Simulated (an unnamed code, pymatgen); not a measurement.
**Indexing a powder pattern**

Radiation: neutrons of λ = 1.1545 Å. One phase. It contains W and Si. Its calculated density is 12.32 g/cm³.

Calculated pattern (pymatgen): kinematic powder neutron diffraction, constant wavelength, bound coherent scattering lengths of natural elements, Lorentz factor 1/(sin² θ cos θ), nuclear scattering alone, isotropic B of 0.62 Å² (W) and 1.12 Å² (Si). Listed are lines of intensity 0.1 or more between 1° and 90°.

2θ in degrees (relative intensity): 21.771 (0.8), 30.981 (100), 38.186 (0.4), 44.383 (24), 49.958 (0.9), 55.109 (60), 64.573 (22), 69.020 (0.9), 73.339 (34), 77.562 (0.7), 81.718 (9.0), 85.830 (0.7), 89.921 (45)

Q: What are the crystal system, the lattice parameters and the possible space groups?

Take 1/d² = (2 sin θ/λ)² for each line. The values are whole multiples N of one number, 0.107032 Å⁻², so the metric is cubic with N = h² + k² + l².

```
2θ (°)  1/d² (Å⁻²)   N       hkl  a = d√N (Å)
21.771     0.10703   1       100       3.0567
30.981     0.21407   2       110       3.0566
38.186     0.32110   3       111       3.0566
44.383     0.42813   4       200       3.0566
49.958     0.53516   5       210       3.0566
55.109     0.64220   6       211       3.0566
64.573     0.85626   8       220       3.0566
69.020     0.96327   9  221, 300       3.0567
73.339     1.07031  10       310       3.0566
77.562     1.17733  11       311       3.0567
81.718     1.28438  12       222       3.0566
85.830     1.39141  13       320       3.0566
89.921     1.49845  14       321       3.0566
```

Cell: a = 3.0566 Å; volume 28.6 Å³.

In the true structure no condition holds for general hkl: the lattice is primitive. The space group sets no further condition on zones or rows. Absences alone leave P23, Pm-3, P432, P-43m and Pm-3m; intensities must choose among them.

The cell's mass is ρV/1.6605 = 212 u, which 1 × SiW (211.93 u each) matches.

The structure behind the pattern is SiW in Pm-3m (no. 221):

| site | atom | x | y | z |
| --- | --- | --- | --- | --- |
| 1a | W | 0 | 0 | 0 |
| 1b | Si | 1/2 | 1/2 | 1/2 |

The structure is made up (other elements in a known structure type) and was relaxed with DFT (PBE) in that symmetry; it need not be stable.

What the underlying runs cost (SiW), all on 4 threads of Arm Neoverse V2, shared host:

| program | run | level | atoms | k-mesh | cutoff | wall time |
| --- | --- | --- | --- | --- | --- | --- |
| pymatgen | neutron powder pattern | – | – | – | – | 1.1 s |
| unnamed code | cell relaxation | PBE | 2 | 8×8×8 | 420 eV | 1.7 s |

[Logs are printed without paths, hosts, clocks, repeated set-up lines and the standing remarks that a program may print on its own settings, such as how far it seeks lower states.]

[A formula made up here can match a known compound.]
